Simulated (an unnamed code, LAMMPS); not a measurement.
# A ladder of settings on amorphous Hg32S25Se7 (64 atoms), part 3 of 3

Aim: see how far forces, energy and pressure of amorphous Hg32S25Se7 (64 atoms) move when the settings change, and what each change costs. A setting counts as converged where the r.m.s. difference of forces stays under 1 % of the r.m.s. force.

unnamed code; Kohn-Sham DFT, PBE, PAW (set soft_2, large core), plane waves.

The cell: 32 Hg, 25 S and 7 Se. The quench rate of 5 K/ps is orders of magnitude faster than experiment. The starting topology of bonds comes from the classical model. The Brillouin zone is sampled at Γ only, in a cell whose shortest periodic width is 12 Å. Spin–orbit coupling is left out.

So far. Step 10 (Support functions high): The refusal is over memory: the job needs 12.11 GiB where 8.00 GiB were allowed.

### 11. Another try, on a changed input

The input is spoilt on purpose; the run shows how that looks.

This step: Kohn-Sham DFT, PBE, PAW (set soft_2, large core), plane waves (unnamed code).

The input, input.yaml:

```yaml
crystal:
  lattice:
    - [12.0967, 0.0, 0.0]
    - [0.0, 12.0967, 0.0]
    - [0.0, 0.0, 12.0967]
  atoms:
    [... the 64 atom lines of step 3 ...]
kpoints:
  mp_grid: { grid: [1, 1, 1] }
hamiltonian:
  xc: pbe
  pseudopotentials: { kind: paw, core: large }
scf:
  occupations: { method: gaussian, width: 0.05 }
  max_iter: 80
output:
  forces: true
basis:
  ecutwfc: "520 ev"
```

Launch:

```console
$ dft run input.yaml --threads 4 --pin off --max-ram 8192MiB --backend cpu --events-out ev --progress --plain --runs-dir out
```

Numbers of over 12 decimals in the logs are rounded to 6 here.

What it wrote:

```text
Error: YAML parse error: error: line 82 column 12: unknown unit factor `ev` — a unit is read by its exact case: `eV` is a unit here, `ev` is not
  --> <input>:82:12
   |
80 |   forces: true
81 | basis:
82 |   ecutwfc: "520 ev"
   |            ^ unknown unit factor `ev` — a unit is read by its exact case: `eV` is a unit here, `ev` is not
```

Run time: 0.03 s. Hardware: 4 threads of AMD EPYC 7R13 (Zen 3), shared host; peak memory 0.031 GiB.

The run ended with an error.

The program's message: “Error: YAML parse error: error: line 82 column 12: unknown unit factor `ev` — a unit is read by its exact case: `eV` is a unit here, `ev` is not”

The fault in the input: a cutoff in the wrong unit (basis.ecutwfc = "520 ev"). The fix is to take out basis.ecutwfc.

### 12. With basis.ecutwfc = "29.4 Ry" and hamiltonian.dispersion = "d3bjatm"

Changed here: basis.ecutwfc = "29.4 Ry" and hamiltonian.dispersion = "d3bjatm".

This step: Kohn-Sham DFT, PBE+D3(BJ) with three-body term, PAW (set soft_2, large core), plane waves (unnamed code).

input.yaml, the sections that differ from step 11:

```yaml
hamiltonian:
  xc: pbe
  pseudopotentials: { kind: paw, core: large }
  dispersion: d3bjatm
scf:
  occupations: { method: gaussian, width: 0.05 }
output:
  forces: true
  stress: true
  populations: true
  dos:
    method: { smearing: { sigma: 0.1 } }
    de: 0.1
    projected: { site_lists: { Hg: [Hg], S: [S], Se: [Se] } }
  eigenvalues: true
basis:
  ecutwfc: "29.4 Ry"
# crystal, kpoints: as in step 11
```

What it wrote:

```text
Warning: basis.ecutwfc = 400.007378 eV is below the records' recommended 420 eV, and the density's cutoff is lower with it unless basis.ecutrho_ratio is high enough to keep the records' density cutoff: compare with a run at a higher cutoff
[...]
Crystal: 64 atoms, lattice volume = 1770.112 Å³
Basis set: ecut = 400.007378 eV, 32231 PW (Γ), exchange–correlation on 160×160×160 points (8 copies of the dense FFT grid, shifted against one another)
Bands: 352, of which v1, the nominal top of the filled ones, is band 288 counted from 1 (287 counted from 0)
Symmetry: 1 space group operations
[...]
k-points: 1
[...]
SCF iter   1: F=—  HF=-392891.708837 eV  |F-HF|=—  |Δ(HF+E_count)|=         —  Δρ=2.20e-2  dr2=1.42e1  ethr=3.10e-3  ⟨swp⟩=9.0  Hψ=1718  notcnv=0  defer=18
[...]
SCF iter  13: F=—  HF=-392888.813271 eV  |F-HF|=—  |Δ(HF+E_count)|=   5.77e-8  Δρ=2.13e-6  dr2=1.85e-7  ethr=1.31e-10  ⟨swp⟩=2.0  Hψ=363  notcnv=0  defer=56
SCF iter  14: F=-392888.813271 eV  HF=-392888.813271 eV  |F-HF|=4.74e-8  |Δ(HF+E_count)|=   5.53e-9  Δρ=1.15e-6  dr2=5.74e-8  ethr=1.74e-11  ⟨swp⟩=13.0  Hψ=1961  notcnv=0
SCF 1 converged in 14 iterations: F = -392888.813271 eV  dr2 = 5.74e-8
[...]
SCF converged after 14 iterations
Free energy (F): -392888.813271 eV
[...]
Internal energy: -392888.781153 eV  (E = F + TS)
E sigma→0 (E₀):  -392888.797212 eV
Entropy (-TS):   -0.032118 eV (-0.502 meV/atom)
Fermi energy:    6.164127 eV
[...]
Σ components = -392888.813271   (vs F -392888.813271, Δ=0.00e0)
--- Forces (eV/Å), atoms counted from 1 ---
  atom   1  Hg    -0.74301063    -0.35299371     0.09137752
  atom   2  Hg     0.22252529    -0.46114461     0.85207396
  atom   3  Hg    -0.59825254    -0.31457743    -0.26736129
  atom   4  Hg     0.29296853    -0.37054854    -0.60104825
[...]
atom  64  Se    -0.53948367    -0.52277664    -0.49394414
  max |Σ_I F_I| component: 2.27e-5 eV/Å
--- Stress (GPa, compression-positive) ---
       -0.066086      -0.160379      -0.027569
       -0.160379      -0.140859       0.112768
       -0.027569       0.112768      -0.731292
  P = ⅓ Tr σ = -0.3127 GPa (-3.127 kbar)
--- Band table (eV) ---
[...]
--- Löwdin populations: 64 sites ---
  site symbol       q [e]
     0     Hg     11.0771
     1     Hg     11.0667
     2     Hg     10.9802
[...]
63     Se      6.8711
  spilling = 0.010786 (of n_electrons = 576.000000)
```

The job ended after 18 s (4 threads; peak memory 2 GiB).

The program notes that the cutoff lies under the one recommended for these potentials.

Forces differ from the reference by 9.3 meV/Å r.m.s., 1.9 % of their size; the pressure by -1.7 GPa.

Runs without a result: support functions high (refused); support functions high (refused).

### 13. What each setting buys

Each row is set against the plane-wave reference (Kohn-Sham DFT, PBE, PAW (set soft_2, large core), plane waves; r.m.s. force component 0.488 eV/Å). Energies are set beside the reference only for runs with its functional, potentials and electron count. The program adds a Pulay correction for the finite basis to its stress, so pressure follows the cutoff otherwise than in a code without one. Times are for 4 threads of AMD EPYC 7R13 (Zen 3), shared host. The reference's time includes ELF and grids, which some other runs skip.

| run | Δ force, r.m.s. (meV/Å) | share of r.m.s. force (%) | Δ energy (meV/atom) | Δ pressure (GPa) | cycles | time | host memory (GiB) |
| --- | --- | --- | --- | --- | --- | --- | --- |
| reference | - | - | - | - | 14 | 36 s | 2.2 |
| small-core PAW | 1.34 | 0.274 | - | 0.0132 | 12 | 35 s | 2.9 |
| cutoff 600 eV | 0.288 | 0.0589 | -1.05 | -0.004 | 14 | 39 s | 3.4 |
| r2SCAN+rVV10 (small core, 500 eV) | 74.2 | 15.2 | - | -2.51 | 13 | 3.3 min | 6.6 |
| support functions medium | 0.864 | 0.177 | -1.46 | 0.0076 | 19 | 2.5 min | 3.2 |
| functional BLYP | 96.0 | 19.6 | - | 3.58 | 14 | 25 s | 2.1 |
| basis.ecutwfc = "29.4 Ry" and hamiltonian.dispersion = "d3bjatm" | 9.31 | 1.91 | - | -1.69 | 14 | 18 s | 2.0 |

### 14. What the reference run shows

The comparisons rest on this run, so its electronic structure is set out here.

Neighbours are counted within 3.15 Å (Hg-S), 3.33 Å (Hg-Se).

Length of the force by element and coordination:

| element | coordination | atoms | mean length of the force (eV/Å) | spread | least | most |
| --- | --- | --- | --- | --- | --- | --- |
| Hg | all | 32 | 0.746 | 0.303 | 0.137 | 1.50 |
| Hg | 2 | 1 | 1.12 | 0 | 1.12 | 1.12 |
| Hg | 3 | 13 | 0.752 | 0.211 | 0.290 | 1.05 |
| Hg | 4 | 18 | 0.721 | 0.351 | 0.137 | 1.50 |
| S | all | 25 | 0.763 | 0.302 | 0.325 | 1.51 |
| S | 2 | 5 | 0.663 | 0.272 | 0.325 | 0.933 |
| S | 3 | 9 | 0.785 | 0.375 | 0.325 | 1.51 |
| S | 4 | 10 | 0.773 | 0.236 | 0.381 | 1.28 |
| S | 5 | 1 | 0.963 | 0 | 0.963 | 0.963 |
| Se | all | 7 | 1.01 | 0.38 | 0.483 | 1.60 |
| Se | 3 | 1 | 0.483 | 0 | 0.483 | 0.483 |
| Se | 4 | 3 | 1.21 | 0.292 | 0.887 | 1.60 |
| Se | 5 | 2 | 1.10 | 0.378 | 0.721 | 1.48 |
| Se | 6 | 1 | 0.782 | 0 | 0.782 | 0.782 |

Löwdin charges by element and coordination (they lack the spilled electrons, 0.097 e an atom on average):

| element | coordination | atoms | mean charge (e) | spread | least | most |
| --- | --- | --- | --- | --- | --- | --- |
| Hg | all | 32 | 0.960 | 0.119 | 0.519 | 1.13 |
| Hg | 2 | 1 | 0.519 | 0 | 0.519 | 0.519 |
| Hg | 3 | 13 | 0.914 | 0.0665 | 0.762 | 1.02 |
| Hg | 4 | 18 | 1.02 | 0.0794 | 0.816 | 1.13 |
| S | all | 25 | -0.750 | 0.129 | -0.930 | -0.462 |
| S | 2 | 5 | -0.555 | 0.0847 | -0.711 | -0.462 |
| S | 3 | 9 | -0.750 | 0.0579 | -0.846 | -0.653 |
| S | 4 | 10 | -0.829 | 0.0801 | -0.920 | -0.639 |
| S | 5 | 1 | -0.930 | 0 | -0.930 | -0.930 |
| Se | all | 7 | -0.821 | 0.103 | -0.891 | -0.574 |
| Se | 3 | 1 | -0.574 | 0 | -0.574 | -0.574 |
| Se | 4 | 3 | -0.860 | 0.0119 | -0.871 | -0.844 |
| Se | 5 | 2 | -0.852 | 0.0192 | -0.871 | -0.832 |
| Se | 6 | 1 | -0.891 | 0 | -0.891 | -0.891 |

Density of states as counts of states in windows of 1 eV (from the Fermi level), total and the larger projections:

| from (eV) | to (eV) | total | Hg d | S p | Hg s | Se p | S s |
| --- | --- | --- | --- | --- | --- | --- | --- |
| -15 | -14 | 1.6 | 0.1 | 0.0 | 0.2 | 0.0 | 0.3 |
| -14 | -13 | 20.4 | 1.0 | 0.1 | 2.0 | 0.0 | 9.9 |
| -13 | -12 | 34.3 | 2.1 | 0.4 | 1.8 | 0.1 | 26.1 |
| -12 | -11 | 7.8 | 0.4 | 0.2 | 0.3 | 0.0 | 6.8 |
| -11 | -8 | 0.0 | 0.0 | 0.0 | 0.0 | 0.0 | 0.0 |
| -8 | -7 | 80.7 | 67.5 | 7.8 | 2.0 | 3.1 | 0.2 |
| -7 | -6 | 232.6 | 217.4 | 7.7 | 2.8 | 2.4 | 1.5 |
| -6 | -5 | 21.9 | 10.1 | 3.9 | 5.1 | 1.8 | 0.7 |
| -5 | -4 | 34.9 | 6.6 | 11.5 | 11.1 | 3.7 | 1.3 |
| -4 | -3 | 25.2 | 2.9 | 13.3 | 4.0 | 3.4 | 0.7 |
| -3 | -2 | 40.0 | 3.9 | 25.8 | 1.7 | 6.7 | 0.5 |
| -2 | -1 | 48.5 | 4.7 | 30.6 | 1.7 | 9.2 | 0.4 |
| -1 | 0 | 28.3 | 1.6 | 18.8 | 2.4 | 3.7 | 0.4 |
| 0 | 1 | 19.5 | 0.5 | 9.6 | 5.5 | 1.6 | 0.3 |
| 1 | 2 | 24.3 | 0.4 | 8.3 | 10.0 | 1.9 | 0.4 |
| 2 | 3 | 21.9 | 0.2 | 5.4 | 8.4 | 2.3 | 0.2 |
| 3 | 4 | 18.4 | 0.1 | 1.4 | 1.5 | 0.5 | 0.0 |
| 4 | 5 | 31.8 | 0.1 | 1.3 | 0.9 | 0.4 | 0.0 |

The curve was stored every 0.100 eV, coarse against its broadening of 0.08 eV, so these counts are rough.

The levels nearest the highest filled one (over half full), pooled over k-points and spins:

| level less the highest filled one (eV) | occupation |
| --- | --- |
| -0.374 | 2 |
| -0.208 | 2 |
| -0.155 | 2 |
| -0.122 | 2 |
| -0.0388 | 1.98 |
| 0 | 1.75 |
| 0.0797 | 0.272 |
| 0.187 | 0 |
| 0.291 | 0 |
| 0.352 | 0 |
| 0.501 | 0 |
| 0.547 | 0 |

Valence density in the bc plane at fractional x = 0.064, with atoms of Hg and S and Se within 0.2 Å of it. It is the smooth field of the valence electrons, not physical close to the nuclei.

Values in e/Å³, 13 rows by 16 columns, each cell a mean:
```
0.7 1.6 0.6 0.1 0.2 0.2 0.1 0.0 0.1 0.3 0.5 0.2 0.5 0.8 0.8 0.2
0.0 0.1 0.1 0.1 0.3 0.2 0.1 0.0 0.1 0.1 0.1 0.1 0.3 0.5 0.2 0.0
0.0 0.0 0.1 0.3 0.4 0.2 0.1 0.1 0.4 1.7 1.0 0.4 0.6 0.6 0.3 0.0
0.0 0.1 0.2 0.4 0.3 0.1 0.0 0.1 0.8 3.0 1.8 0.4 0.6 0.6 0.3 0.0
0.1 0.9 1.7 0.6 0.1 0.0 0.0 0.1 0.2 0.4 0.2 0.1 0.1 0.1 0.1 0.0
0.2 2.1 3.6 1.3 0.1 0.1 0.1 0.2 0.1 0.1 0.1 0.0 0.0 0.0 0.1 0.0
0.1 0.4 0.8 0.5 0.6 0.3 0.3 0.3 0.2 0.1 0.3 0.5 0.2 0.2 0.3 0.1
0.1 0.1 0.1 0.7 0.7 0.8 0.2 0.1 0.1 0.2 2.0 3.4 1.1 0.3 0.5 0.2
0.1 0.1 0.1 0.3 0.7 0.4 0.1 0.0 0.0 0.1 1.0 1.9 0.6 0.1 0.1 0.1
0.1 0.0 0.0 0.0 0.1 0.1 0.0 0.0 0.0 0.0 0.1 0.1 0.1 0.1 0.4 0.3
0.1 0.0 0.0 0.0 0.1 0.1 0.0 0.0 0.0 0.1 0.1 0.1 0.1 0.2 0.6 0.4
0.4 0.9 0.3 0.2 0.7 0.7 0.2 0.0 0.1 0.8 1.7 0.5 0.1 0.2 0.2 0.1
1.9 3.7 1.6 0.4 0.9 0.9 0.3 0.1 0.2 1.7 3.3 1.1 0.5 0.8 0.7 0.3
```
Columns run along b (12.1 Å), rows up along c (12.1 Å). Atoms in or near the plane, at fractional coordinates: Hg at (0.14, 0.58), Hg at (0.08, 0.02), Hg at (0.70, 0.40), S at (0.28, 0.41), S at (0.85, 0.98), Se at (0.81, 0.77).

ELF in the bc plane at fractional x = 0.064, with atoms of Hg and S and Se within 0.2 Å of it. It is the smooth field of the valence electrons, not physical close to the nuclei.

Ten even steps from '0' (0.00) to '9' (0.86), each cell a mean:
```
3322332246775310001234432598228951
2333321012221000000112211368789841
0111000122222100000110001245665410
0000001222333100012233213788874200
0000024543222100123444336962388510
0000147886421001233201336940079620
0001246887520001233211334886797410
0123333555310001123344433467753200
0244323322100000011223211122221100
1342002431000111111221100000011100
1242002321111232212221100000011110
0123333346642233222221222211345642
1011224799985222211112344322589984
1121127972498421110123311232699984
1343127973598410000134200132478852
1343114899986300000123432332123211
1121001456642100000012333321011111
1100000011110000000001122111123332
3100000001100000000001222211234443
3211000112332100000011222111234433
2222211468887520001233332100122222
2344322699789840012343343212343222
3310232699469841012420023258888632
4200142489889730012331133389648942
```
Columns run along b (12.1 Å), rows up along c (12.1 Å). Atoms in or near the plane, at fractional coordinates: Hg at (0.14, 0.58), Hg at (0.08, 0.02), Hg at (0.70, 0.40), S at (0.28, 0.41), S at (0.85, 0.98), Se at (0.81, 0.77).

Mean Löwdin charges: Hg +0.96, S -0.75, Se -0.82 e (they miss 1.1 % of the electrons, so they add up to more than the cell's charge). Within 0.4 eV of the Fermi level the largest share is S p (69 % of the projected weight).

### 15. Distances and neighbours

These statistics describe the geometry on which the runs were made.

Density 7.29 g/cm³, 27.66 Å³ an atom.

g(r), total and by pair (bins of 0.2 Å):

| r (Å) | total | Hg-Hg | Hg-S | Hg-Se | S-S | S-Se | Se-Se |
| --- | --- | --- | --- | --- | --- | --- | --- |
| 2.40 | 0.74 | 0.00 | 1.89 | 0.00 | 0.00 | 0.00 | 0.00 |
| 2.60 | 3.53 | 0.00 | 7.33 | 5.57 | 0.00 | 0.60 | 0.00 |
| 2.80 | 1.08 | 0.00 | 0.92 | 5.78 | 0.56 | 0.00 | 0.00 |
| 3.00 | 0.74 | 0.15 | 0.40 | 1.76 | 2.29 | 0.00 | 0.00 |
| 3.20 | 0.27 | 0.41 | 0.17 | 0.00 | 0.67 | 0.00 | 0.00 |
| 3.40 | 0.33 | 0.60 | 0.23 | 0.00 | 0.59 | 0.00 | 0.00 |
| 3.60 | 0.69 | 1.59 | 0.20 | 0.25 | 0.71 | 0.30 | 4.44 |
| 3.80 | 0.69 | 1.52 | 0.18 | 0.42 | 0.94 | 0.27 | 2.07 |
| 4.00 | 1.17 | 1.97 | 0.49 | 0.97 | 1.26 | 2.27 | 0.00 |
| 4.20 | 1.89 | 3.05 | 1.14 | 0.18 | 2.41 | 2.72 | 4.83 |
| 4.40 | 1.71 | 1.71 | 1.59 | 1.11 | 2.09 | 2.09 | 2.97 |
| 4.60 | 1.38 | 1.04 | 1.21 | 0.89 | 1.40 | 3.46 | 2.69 |
| 4.80 | 0.97 | 0.73 | 1.45 | 0.82 | 0.59 | 0.35 | 1.24 |
| 5.00 | 0.78 | 0.38 | 1.05 | 1.38 | 0.54 | 0.33 | 1.19 |
| 5.20 | 1.03 | 0.82 | 1.23 | 1.04 | 0.92 | 1.05 | 0.00 |
| 5.40 | 0.85 | 0.85 | 0.97 | 0.97 | 0.77 | 0.42 | 0.00 |
| 5.60 | 0.58 | 0.57 | 0.70 | 0.60 | 0.58 | 0.13 | 0.00 |
| 5.80 | 0.92 | 0.94 | 1.05 | 0.83 | 0.67 | 0.84 | 0.88 |

Bonds by pair of elements; cutoffs follow the first minimum of g(r), held within bounds set by covalent radii, and pairs that aren't listed don't count as bonded:

| pair A-B | cutoff (Å) | bonds | mean length (Å) | spread (Å) | shortest (Å) | B about A | A about B |
| --- | --- | --- | --- | --- | --- | --- | --- |
| Hg-S | 3.15 | 82 | 2.62 | 0.134 | 2.42 | 2.56 | 3.28 |
| Hg-Se | 3.33 | 31 | 2.74 | 0.146 | 2.52 | 0.969 | 4.43 |

How many atoms have how many bonded neighbours:

| element | mean | 2 | 3 | 4 | 5 | 6 |
| --- | --- | --- | --- | --- | --- | --- |
| Hg | 3.53 | 1 | 13 | 18 | 0 | 0 |
| S | 3.28 | 5 | 9 | 10 | 1 | 0 |
| Se | 4.43 | 0 | 1 | 3 | 2 | 1 |

Bond angles, per cent of each kind in bins of 5°:

| angle (°) | Hg-S-Hg | S-Hg-S | S-Hg-Se | Hg-Se-Hg | Se-Hg-Se |
| --- | --- | --- | --- | --- | --- |
| 65–70 | 1.0 | 1.3 | 0.0 | 3.6 | 0.0 |
| 70–75 | 0.0 | 0.0 | 0.0 | 0.0 | 0.0 |
| 75–80 | 4.9 | 0.0 | 0.0 | 7.1 | 7.1 |
| 80–85 | 2.0 | 5.3 | 0.0 | 7.1 | 0.0 |
| 85–90 | 9.8 | 2.6 | 1.7 | 5.4 | 14.3 |
| 90–95 | 6.9 | 6.6 | 3.5 | 3.6 | 7.1 |
| 95–100 | 8.8 | 2.6 | 6.9 | 14.3 | 14.3 |
| 100–105 | 10.8 | 14.5 | 19.0 | 12.5 | 7.1 |
| 105–110 | 15.7 | 18.4 | 17.2 | 10.7 | 21.4 |
| 110–115 | 15.7 | 14.5 | 19.0 | 12.5 | 7.1 |
| 115–120 | 5.9 | 11.8 | 10.3 | 5.4 | 0.0 |
| 120–125 | 4.9 | 14.5 | 8.6 | 3.6 | 21.4 |
| 125–130 | 4.9 | 1.3 | 5.2 | 1.8 | 0.0 |
| 130–135 | 2.9 | 2.6 | 1.7 | 0.0 | 0.0 |
| 135–140 | 1.0 | 0.0 | 3.5 | 0.0 | 0.0 |
| 140–145 | 1.0 | 0.0 | 3.5 | 3.6 | 0.0 |
| 145–150 | 1.0 | 1.3 | 0.0 | 1.8 | 0.0 |
| 150–155 | 2.0 | 0.0 | 0.0 | 0.0 | 0.0 |
| 155–160 | 1.0 | 1.3 | 0.0 | 1.8 | 0.0 |
| 160–165 | 0.0 | 0.0 | 0.0 | 1.8 | 0.0 |
| 165–170 | 0.0 | 0.0 | 0.0 | 0.0 | 0.0 |
| 170–175 | 0.0 | 1.3 | 0.0 | 1.8 | 0.0 |
| 175–180 | 0.0 | 0.0 | 0.0 | 1.8 | 0.0 |

Bond angles (no mean is given where the spread exceeds 20°):

| angle | count | mean (°) | spread (°) |
| --- | --- | --- | --- |
| Hg-S-Hg | 102 | 107 | 17.3 |
| S-Hg-S | 76 | 110 | 15.9 |
| S-Hg-Se | 58 | 112 | 12.2 |
| Hg-Se-Hg | 56 | - | - |
| Se-Hg-Se | 14 | 104 | 13.1 |

Bond length by coordination (bonds to H left out):

| element | coordination | atoms | mean bond length (Å) |
| --- | --- | --- | --- |
| Hg | 2 | 1 | 2.63 |
| Hg | 3 | 13 | 2.62 |
| Hg | 4 | 18 | 2.67 |
| S | 2 | 5 | 2.62 |
| S | 3 | 9 | 2.57 |
| S | 4 | 10 | 2.64 |
| S | 5 | 1 | 2.71 |
| Se | 3 | 1 | 2.58 |
| Se | 4 | 3 | 2.69 |
| Se | 5 | 2 | 2.78 |
| Se | 6 | 1 | 2.85 |

Rings of the network by King's shortest-path rule, up to 12 atoms, one path for each pair of neighbours; H, halogens, alkali and alkaline-earth atoms are left out, and the last column divides by all other atoms, bonded or not:

| ring size (atoms) | rings | per network atom |
| --- | --- | --- |
| 4 | 7 | 0.109 |
| 6 | 53 | 0.828 |
| 8 | 33 | 0.516 |
| 10 | 19 | 0.297 |
| 12 | 1 | 0.016 |

For some of the pairs, g(r) has its first main peak near 2.6 Å (Hg-S), 2.7 Å (Hg-Se) and 3.0 Å (S-S). With the cutoffs above, 56 % of Hg atoms have 4, 40 % of S atoms have 4 and 43 % of Se atoms have 4 bonded neighbours. The Hg-S-Hg angle averages 107° with a spread of 17°. Rings of 6 atoms are the most common (47 % of those counted); sizes run from 4 to 12, where the search stops.

Local excerpt of 8 atoms (numbers count through the whole input) about Se59, one of the 7 Se atoms; x, y, z are measured from there.

| atom | x | y | z | distance (Å) | bonds | Löwdin charge (e) | Fx | Fy | Fz (eV/Å) |
| --- | --- | --- | --- | --- | --- | --- | --- | --- | --- |
| Se59 | 0.00 | 0.00 | 0.00 | 0.00 | 6 | -0.89 | -0.28 | 0.39 | 0.62 |
| Hg30 | -0.55 | -1.96 | -1.73 | 2.67 | 2 | 0.52 | -0.93 | -0.34 | -0.54 |
| Hg31 | -2.44 | 1.24 | 0.33 | 2.75 | 4 | 1.04 | 0.27 | 0.96 | -0.77 |
| Hg20 | 1.18 | 0.51 | 2.47 | 2.78 | 4 | 1.01 | 0.05 | -0.09 | -0.27 |
| Hg27 | 1.33 | 1.74 | -1.74 | 2.80 | 4 | 1.01 | -0.07 | 0.23 | -0.36 |
| Hg4 | 2.64 | -1.36 | -0.38 | 3.00 | 4 | 0.93 | 0.28 | -0.37 | -0.62 |
| Hg32 | -1.12 | -1.92 | 2.14 | 3.08 | 4 | 0.82 | 0.10 | -0.08 | 0.05 |
| S39 | 1.58 | -3.40 | -1.58 | 4.07 | 4 | -0.83 | 0.87 | 0.27 | 0.12 |

The column of bonds counts only the pairs Hg-S within 3.15 Å, Hg-Se within 3.33 Å; other neighbours, such as metal atoms beside each other in a compound, aren't counted, and periodic images can show an atom twice.

### 16. Results

```json
{
 "free energy per atom": "-6138.6044 eV/atom",
 "pressure": "1.379 GPa",
 "r.m.s. force component": "0.4884 eV/Å",
 "wall time of the 7 DFT runs": "8.4 min"
}
```

**Reading.** Tightening the reference moves its forces by 0.059 % with a cutoff of 600 eV, within the tolerance. No finished run tests a denser k-mesh on its own, so convergence there is open, and in a cell without a clear gap sampling can be the largest error. Of the other numerical variants, support functions medium (0.18 %) stays within 1 % of the reference. Among the changes of functional, dispersion, potentials or spin set against this reference that can be judged, functional BLYP moves the forces most, by 96 meV/Å r.m.s. (20 %). Left aside here: r2SCAN+rVV10 (small core, 500 eV) (74 meV/Å) and basis.ecutwfc = "29.4 Ry" and hamiltonian.dispersion = "d3bjatm" (9.3 meV/Å). At 64 atoms the run with support functions medium takes roughly 4.1 times the time of plane waves (whose run also made extra analyses, so the like-for-like ratio is larger), in 19 SCF cycles against 14. Differences between support functions and plane waves include what basis error the plane-wave run still has.

Counting bands leaves a spacing of only 0.080 eV (at Γ alone), which the smearing bridges: 2 levels are partly filled by over 2 %, so a gap, if any, is small at this level. With the cutoffs above, 56 % of Hg atoms have 4, 40 % of S atoms have 4 and 43 % of Se atoms have 4 bonded neighbours.

**Limits.** The force components of 0.49 eV/Å r.m.s. come partly from thermal motion and partly from the difference between the classical potential and DFT. The pressure of a single frame lacks the kinetic term.

[Logs are printed without paths, hosts, clocks, repeated set-up lines and the standing remarks that a program may print on its own settings, such as how far it seeks lower states.]

[Hosts, paths, dates, database ids (printed as entryN), source tags and the programs' standing remarks are cut or masked in the printed files.]
